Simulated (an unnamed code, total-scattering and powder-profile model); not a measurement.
# Local structure from G(r)

The sample is crystalline Al2HgC2. G(r) = 4πr[ρ(r) − ρ₀] is calculated in real space: each pair gives a Gaussian of variance (Ui + Uj)(1 − δ₂/r² + Qbroad²r²) and weight bi bj/⟨b⟩², damped by exp(−(Qdamp r)²/2) and cut at Qmax. Settings: X-ray weights (bi = Z), Uiso Hg 0.0065, Al 0.0127, C 0.0131 Å², Qmax 25 Å⁻¹, Qdamp 0.06 Å⁻¹, Qbroad 0.01 Å⁻¹, δ₂ 0 Å², r up to 15.0 Å.

```text
 0.90  -0.83   1.00  -0.93   1.10  -1.01   1.20  -1.12
 1.30  -1.20   1.40  -1.29   1.50  -1.39   1.60  -1.45
 1.70  -1.51   1.80  -1.48   1.90  -1.40   2.00  -1.40
 2.10  -1.47   2.20  -1.71   2.30  -1.92   2.40  -2.08
 2.50  -2.13   2.60  -1.75   2.70  -0.89   2.80   0.50
 2.90   1.87   3.00   2.45   3.10   1.80   3.20   0.91
 3.30   4.01   3.40  10.08   3.50   9.90   3.60   3.02
 3.70  -1.90   3.80  -3.04   3.90  -3.19   4.00  -3.05
 4.10  -3.04   4.20  -3.04   4.30  -2.54   4.40  -1.34
 4.50   0.47   4.60   1.72   4.70   1.29   4.80  -0.34
 4.90  -1.88   5.00  -2.81   5.10  -3.49   5.20  -3.96
 5.30  -4.04   5.40  -3.63   5.50  -2.19   5.60   0.46
 5.70   3.13   5.80   5.14   5.90   6.68   6.00   5.56
 6.10   0.81   6.20  -3.35   6.30  -4.56   6.40  -4.24
 6.50  -2.76   6.60  -1.21   6.70   0.47   6.80   3.68
 6.90   4.97   7.00   1.71   7.10  -2.25   7.20  -2.24
 7.30   3.46   7.40   9.69   7.50   8.30   7.60   1.42
 7.70  -3.50   7.80  -5.49   7.90  -6.09   8.00  -5.70
 8.10  -4.67   8.20  -2.82   8.30  -1.31   8.40  -1.56
 8.50  -2.92   8.60  -3.94   8.70  -1.80   8.80   4.34
 8.90   9.26   9.00  10.15   9.10   8.98   9.20   4.57
 9.30  -0.72   9.40   0.03   9.50   4.01   9.60   3.76
 9.70   0.14   9.80  -2.92   9.90  -4.51  10.00  -4.83
10.10  -3.90  10.20  -1.94  10.30  -0.32  10.40  -1.26
10.50  -4.03  10.60  -5.05  10.70  -4.04  10.80  -3.29
10.90  -3.36  11.00  -2.83  11.10   2.36  11.20  10.72
11.30  12.39  11.40   5.85  11.50  -0.76  11.60  -4.15
11.70  -4.97  11.80  -3.15
```
(pairs of r in Å and G in Å⁻²)

Q: Which pairs make the first peaks, at what distances and how many?

| maximum (Å) | G (Å⁻²) | heaviest pairs near it |
| --- | --- | --- |
| 3.00 | 2.5 | Hg–Al 3.050 Å, 6 per Hg on average; Hg–C 2.850 Å, 6 per Hg on average |
| 3.45 | 11.2 | Hg–Hg 3.451 Å, 6 per Hg on average |

Weights bi bj/⟨b⟩² an atom pair: Hg–Hg 11.49, Hg–Al 1.87, Hg–C 0.86, Al–Al 0.30, Al–C 0.14, C–C 0.06.

Further pairs under 3.3 Å, not among the heaviest above: Al–C 2.011 Å, 3 per Al; Al–C 2.222 Å, 1 per Al; Al–Al 2.788 Å, 3 per Al; C–C 3.191 Å, 3 per C.

Below the shortest distance G follows −4πρ₀r with ρ₀ = 0.0738 Å⁻³, a slope of -0.928 Å⁻³. The cut at Qmax adds ripples of period 2π/Qmax = 0.25 Å.

The structure:

Space group P-3m1 (no. 164), a = 3.4510 Å, c = 6.5681 Å.

| site | atom | x | y | z |
| --- | --- | --- | --- | --- |
| 1a | Hg | 0 | 0 | 0 |
| 2d | Al | 2/3 | 1/3 | 0.6485 |
| 2d | C | 2/3 | 1/3 | 0.3102 |

A made-up structure: cell and coordinates come from a PBE relaxation of a made-up starting structure.

The run (unnamed code, cell relaxation, PBE, Al2HgC2, 5 atoms, k-mesh 9×9×5, cutoff 420 eV) took 6.4 s on 4 threads of AMD EPYC 9B14 (Zen 4), shared host.

[Logs are printed without paths, hosts, clocks, repeated set-up lines and the standing remarks that a program may print on its own settings, such as how far it seeks lower states.]

[A formula made up here can match a known compound.]
